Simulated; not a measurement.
# BeS (model cell, started as NiAs type): following an unstable mode, part 3 of 3

Wanted: the energy along a soft mode of BeS (model cell, started as NiAs type) and the structure at the end.

DFT PBEsol, scalar-relativistic, plane waves, PAW; PAW set soft_1.

So far. Step 5 (Energy along the mode, all amplitudes (two of the runs …): The lowest of the steps tried is at 0.22 Å, 9.47 meV/atom below the parent; the bottom of the well need not coincide with a step. Step 7 (The new phase in its own primitive cell): The forces vanish by symmetry and the pressure is 0.001 GPa, within the tolerances set. The cell now holds 19.43 Å³/atom. The relaxed cell has a = 3.437, c = 7.598 Å (conventional setting).

The structure was built from a prototype and need not be the compound's stable phase.

### 8. Modes of the new phase, k-mesh 9×9×4

A relaxed structure may still be a saddle point, so its zone-centre modes are computed. The response to a homogeneous field gives the Born charges and the dielectric tensor, and its change with displacement the Raman tensors.

input.yaml

```yaml
crystal:
  lattice:
    - [3.4370935308, 0.0, 0.0]
    - [-1.7185467654, 2.9766103128, 0.0]
    - [0.0, 0.0, 7.5978965707]
  atoms:
    - { symbol: Be, position: [0.0, 0.0, 0.75] }
    - { symbol: Be, position: [0.0, 0.0, 0.25] }
    - { symbol: S, position: [0.3333333333, 0.6666666667, 0.25] }
    - { symbol: S, position: [0.6666666667, 0.3333333333, 0.75] }
kpoints:
  mp_grid: { grid: [9, 9, 4] }
hamiltonian:
  xc: pbesol
  pseudopotentials: { kind: paw, paw: { folder: soft_1 }, xc_functional: pbe }
scf:
  occupations: { method: fixed }
output:
  eigenvalues: true
phonons:
  method: dfpt
  dielectric: true
  rigid_motions: translations
  raman: true
```

Started as:

```
> dft run input.yaml --threads 4 --pin off --max-ram 10240MiB --backend cpu --events-out ev --progress --plain --runs-dir out
```

Numbers of over 12 decimals in the logs are rounded to 6 here.

The log of the run:

```text
[...]
Crystal: 4 atoms, lattice volume = 77.733 Å³
Basis set: ecut = 420 eV, 1501 PW (Γ), exchange–correlation on 48×48×108 points (8 copies of the dense FFT grid, shifted against one another)
Bands: 12, of which v1, the nominal top of the filled ones, is band 8 counted from 1 (7 counted from 0)
Symmetry: 24 space group operations
k-points: 95 of 324 (irreducible under 2 space group operations, time reversal used)
[...]
SCF iter   1: F=—  HF=-1954.276025 eV  |F-HF|=—  |Δ(HF+E_count)|=         —  Δρ=4.18e-2  dr2=1.52e0  ethr=3.10e-3  ⟨swp⟩=5.7  Hψ=7624  notcnv=0  defer=124
[...]
SCF iter   8: F=-1953.783594 eV  HF=-1953.783594 eV  |F-HF|=4.23e-11  |Δ(HF+E_count)|=   2.01e-9  Δρ=3.36e-7  dr2=7.01e-11  ethr=1.00e-12  ⟨swp⟩=9.7  Hψ=10411  notcnv=0
SCF 1 converged in 8 iterations: F = -1953.783594 eV  dr2 = 7.01e-11
[...]
NSCF: frozen V_eff on 4 k-points
DFPT response loops at Γ: preconditioner auto → Resta (q_TF=auto, 2.096 Å⁻¹)  ε∞=4.2 (no band partly filled); β = 1.00, the filter's whole step (`scf.mixing.beta` (0.50) is not read by the response loops at its default; to damp them type it under 1.00, their step now; it binds the ground state too); Broyden in place of MSR1
── the response to a field inside a basis, on 14×14×6 k-points: an SCF that follows is theirs, and a resumed run solves both again ──
Bands: 9, of which v1, the nominal top of the filled ones, is band 8 counted from 1 (7 counted from 0)
k-points: 168 of 1176 (irreducible under 8 space group operations)
[...]
Eigensolver: Dense (168 Hₖ)
SCF iter   1: F=—  HF=-1953.782264 eV  |F-HF|=—  |Δ(HF+E_count)|=         —  Δρ=8.36e-5  dr2=6.32e-7  ethr=1.00e-1
[...]
SCF iter   4: F=-1953.782266 eV  HF=-1953.782266 eV  |F-HF|=2.14e-11  |Δ(HF+E_count)|=  2.46e-10  Δρ=2.75e-7  dr2=2.11e-11  ethr=5.62e-12
SCF 1 converged in 4 iterations: F = -1953.782266 eV  dr2 = 2.11e-11
[...]
SCF converged after 8 iterations
Free energy (F): -1953.783594 eV
[...]
Internal energy: -1953.783594 eV  (E = F + TS)
E sigma→0 (E₀):  -1953.783594 eV
Fermi energy:    1.763296 eV
[...]
--- Band table (eV; the first three rows and the last of 95) ---
  k-point 0: bands = [... 4 lower, 1.2124, 1.2124, 1.2150, 1.2150, 6.2666, 8.2799, 8.2799, 8.2921]
  k-point 1: bands = [... 4 lower, 1.2129, 1.2129, 1.2147, 1.2147, 6.8023, 8.2786, 8.2786, 8.2872]
  k-point 2: bands = [... 4 lower, 1.2139, 1.2139, 1.2139, 1.2139, 7.8103, 7.8103, 8.2797, 8.2797]
  k-point 94: bands = [... 4 lower, -0.8523, -0.8523, 1.1033, 1.1033, 6.7755, 6.7755, 9.4074, 9.4074]
--- Phonons (Γ-DFPT): 4 representative perturbations + reference, on 95 of 324 k-points (Σ response iterations 12) ---
  k mesh reduced under 2 symmetry operations, with k and −k counted as one. Each operation leaves every solved perturbation unchanged. A smaller set is not considered because the run solves the response to a homogeneous field
  ASR residual: 3.362e-4 → 0.000e0 eV/Å²; symmetrization residual: 1.293e-6 eV/Å²
  ASR residual per site (eV/Å²): 1.23e-4 1.23e-4 3.36e-4 3.36e-4
[...]
ε∞ (high-frequency dielectric tensor):
        4.664910    -0.000000     0.000000
       -0.000000     4.664910    -0.000000
        0.000000    -0.000000     3.038491
  ε⁰ (static dielectric tensor: ions relaxed, cell fixed):
        5.964553    -0.000000    -0.000000
       -0.000000     5.964553    -0.000000
       -0.000000    -0.000000     5.156507
  ε⁰ − ε∞ (ionic part):
        1.299643     0.000000    -0.000000
        0.000000     1.299643    -0.000000
       -0.000000    -0.000000     2.118016
  softest optical mode at Γ: 13.41 cm⁻¹; the repairs (sum rule, projections) moved no ω² at Γ by more than (2.04 cm⁻¹)²
  Born effective charges Z* (e; rows j = field, columns β = displacement):
    site 0:
         2.00873    0.00000    0.00000
        -0.00000    2.00873   -0.00000
         0.00000   -0.00000    0.57907
    site 1:
         2.00873    0.00000    0.00000
        -0.00000    2.00873   -0.00000
         0.00000   -0.00000    0.57907
    site 2:
        -2.00873    0.00000   -0.00000
        -0.00000   -2.00873    0.00000
        -0.00000    0.00000   -0.57907
    site 3:
        -2.00873    0.00000   -0.00000
         0.00000   -2.00873    0.00000
        -0.00000    0.00000   -0.57907
  Z* charge neutrality: 1.388e-3 e pre-enforcement
  solved inside a basis spanned on kpoints, on 14×14×6 k-points: ε∞ is read to err by 1.1e-2, Z* by 7.0e-3 e (field_mesh: kpoints solves on kpoints); Z* is corrected for what the basis lacks
  Raman tensors (in the event stream and the table raman_tensors.tsv): an entry may err by 2.6e-3 Å², one of the second-order susceptibility by 5.0e-20 pm/V (basis, points and sum rule); their sum over the sites missed zero by 1.110e-15 Å² ahead of its enforcement
  optical modes at Γ without the LO–TO term, one row a degenerate level:
      ω (cm⁻¹)  modes    IR ((D/Å)²/amu)  static Raman (Å⁴/amu)  depolarisation
         13.41      2             0.0000                 0.0016           0.750
         55.10      1             0.0000                 0.0000               —
        168.80      1             2.1994                 0.0000               —
        221.01      1             0.0000                 0.0000               —
        747.49      2            52.9319                 0.0000               —
        748.81      2             0.0000                32.4788           0.750
  optical modes at Γ + LO–TO along q̂ = [1.0000, 0.0000, 0.0000]:
      ω (cm⁻¹)  modes    IR ((D/Å)²/amu)  static Raman (Å⁴/amu)  depolarisation
         13.41      2             0.0000                 0.0016           0.750
         55.10      1             0.0000                 0.0000               —
        168.80      1             2.1994                 0.0000               —
        221.01      1             0.0000                 0.0000               —
        747.49      1            26.4659                 0.0000               —
        748.81      2             0.0000                32.4788           0.750
        845.23      1            26.4659                 0.0000               —
  optical modes at Γ + LO–TO along q̂ = [0.0000, 1.0000, 0.0000]:
      ω (cm⁻¹)  modes    IR ((D/Å)²/amu)  static Raman (Å⁴/amu)  depolarisation
         13.41      2             0.0000                 0.0016           0.750
         55.10      1             0.0000                 0.0000               —
        168.80      1             2.1994                 0.0000               —
        221.01      1             0.0000                 0.0000               —
        747.49      1            26.4659                 0.0000               —
        748.81      2             0.0000                32.4788           0.750
        845.23      1            26.4659                 0.0000               —
  optical modes at Γ + LO–TO along q̂ = [0.0000, 0.0000, 1.0000]:
      ω (cm⁻¹)  modes    IR ((D/Å)²/amu)  static Raman (Å⁴/amu)  depolarisation
         13.41      2             0.0000                 0.0016           0.750
         55.10      1             0.0000                 0.0000               —
        219.89      1             2.1994                 0.0000               —
        221.01      1             0.0000                 0.0000               —
        747.49      2            52.9319                 0.0000               —
        748.81      2             0.0000                32.4788           0.750
```

It took 1.9 min on 4 threads of Arm Neoverse V2, shared host; peak memory 1.4 GiB.

This step gave:

```
sum-rule residual before enforcement                    : 3.36e-4 eV/Å²
miss of the charge sum rule                             : 0.001388 e
estimated error of the dielectric tensor                : 0.01134
estimated error of the Born charges                     : 0.007014 e
highest optical mode at the zone centre (no LO-TO term) : 748.8 cm⁻¹
lowest optical zone-centre mode                         : 13.41 cm⁻¹
mean high-frequency dielectric constant                 : 4.123
largest Born charge (third of the trace)                : 1.532 e
mean static dielectric constant                         : 5.695
top of the zone-centre spectrum with the field          : 845.2 cm⁻¹
```

Without the LO-TO term. Patterns of degenerate modes are one choice out of their space. Modes at Γ, with each element's share of the kinetic energy:

```
mode  frequency (cm⁻¹)  symmetry  Be %  S %
   1               0.0  acoustic    22   78
   2               0.0  acoustic    22   78
   3               0.0  acoustic    22   78
   4              13.4       E2g    22   78
   5              13.4       E2g    22   78
   6              55.1       B1g    21   79
   7             168.8       A2u    78   22
   8             221.0       B1g    79   21
   9             747.5       E1u    78   22
  10             747.5       E1u    78   22
  11             748.8       E2g    78   22
  12             748.8       E2g    78   22
```

Displacements in mode 4 (13.4 cm⁻¹), the largest set to 1:
```
Be1 -0.26  1.00  0.00
Be2  0.26 -1.00  0.00
S3   0.26 -0.99  0.00
S4  -0.26  0.99  0.00
```

Displacements in mode 8 (221.0 cm⁻¹), the largest set to 1:
```
Be1  0.00  0.00  1.00
Be2  0.00  0.00 -1.00
S3   0.00  0.00  0.27
S4   0.00  0.00 -0.27
```

Optical modes at the zone centre, without and with the macroscopic field of the longitudinal modes; each column is sorted by frequency, so a row need not hold one and the same mode. Modes with and without the field, by row:

| rank among optical modes | no field (cm⁻¹) | q along (1, 0, 0) (cm⁻¹) | q along (0, 0, 1) (cm⁻¹) |
| --- | --- | --- | --- |
| 1 | 13.4 | 13.4 | 13.4 |
| 2 | 13.4 | 13.4 | 13.4 |
| 3 | 55.1 | 55.1 | 55.1 |
| 4 | 168.8 | 168.8 | 219.9 |
| 5 | 221 | 221 | 221 |
| 6 | 747.5 | 747.5 | 747.5 |
| 7 | 747.5 | 748.8 | 747.5 |
| 8 | 748.8 | 748.8 | 748.8 |
| 9 | 748.8 | 845.2 | 748.8 |

Born charge (rows field, columns displacement) (e), principal values of the symmetric part by kind of site:

```
atom  atoms with these values    low  middle   high   mean
 Be1                        2   0.58    2.01   2.01   1.53
  S3                        2  -2.01   -2.01  -0.58  -1.53
```

In full for Be1:

```
2.01 0.00 0.00
0.00 2.01 0.00
0.00 0.00 0.58
```

High-frequency dielectric tensor:

```
4.66 0.00 0.00
0.00 4.66 0.00
0.00 0.00 3.04
```

Static dielectric tensor (ions relaxed, fixed cell):

```
5.96 0.00 0.00
0.00 5.96 0.00
0.00 0.00 5.16
```

Transverse modes. Infrared lines, with heights relative to the strongest:

| position (cm⁻¹) | relative intensity |
| --- | --- |
| 13 | 0.0 |
| 55 | 0.0 |
| 169 | 4.2 |
| 221 | 0.0 |
| 748 | 100 |
| 749 | 0.0 |

Activity x (w_L - w)^4 (n + 1)/w, 532 nm, 300 K; modes without the macroscopic field alone. Lines of the Raman spectrum (strongest = 100):

| position (cm⁻¹) | relative intensity |
| --- | --- |
| 13 | 5.1 |
| 55 | 0.0 |
| 169 | 0.0 |
| 221 | 0.0 |
| 748 | 0.0 |
| 749 | 100 |

Before it was imposed, the acoustic sum rule was missed by 3.4e-4 eV/Å² and the charge sum rule by 0.0014 e. Small misses are needed for a sound result but don't prove that mesh and cutoff are converged. The lowest optical mode is real, 13.4 cm⁻¹.

### 9. Outcome

```
unstable mode of the parent                                                      : q = (0, 0, 0), 177i cm⁻¹
depth at the lowest point sampled                                                : 9.47 meV/atom
largest atomic shift at that point                                               : 0.22 Å
space group reached (within 0.01 Å)                                              : P6_3/mmc
energy gained over the parent (first relaxation, on the mesh of the frozen mode) : 175 meV/atom
volume per atom, phase reached                                                   : 19.4 Å³
gap on the k-mesh, phase reached                                                 : 3.35 eV
lowest optical zone-centre mode, phase reached                                   : 13.4 cm⁻¹
highest optical mode at the zone centre (no LO-TO term), phase reached           : 749 cm⁻¹
```

**Reading.** Along this mode the structure falls into P6_3/mmc, 175 meV/atom below the parent. At the parent's cell the well is 9.473 meV/atom deep on the steps tried, with its lowest point at a shift of 0.22 Å. Relaxing atoms and cell changes the gain by +165.92 meV/atom against the lowest step (energies at zero smearing). Most of the total comes from this relaxation. The end point has the space group of the parent. The new phase has no imaginary mode at the zone centre of its cell; other wavevectors were not checked. Of the 2 patterns followed to their end from this parent, this one reaches the lowest energy. Each path keeps the symmetry of its pattern, so a lower phase may lie along a pattern not tried. The program warns that the interpolation holds no quadrupole term, so branches close to Γ can be off in this crystal. An optical mode within 15 cm⁻¹ of zero is at the mercy of small errors in the force constants, and even its sign is uncertain. The PAW files were made for PBE and serve the other functionals too. The starting cell was built on a prototype and not taken from a measurement, so the phase need not exist.

[Logs are printed without paths, hosts, clocks, repeated set-up lines and the standing remarks that a program may print on its own settings, such as how far it seeks lower states.]

[Hosts, paths, dates, database ids (printed as entryN), source tags and the programs' standing remarks are cut or masked in the printed files.]
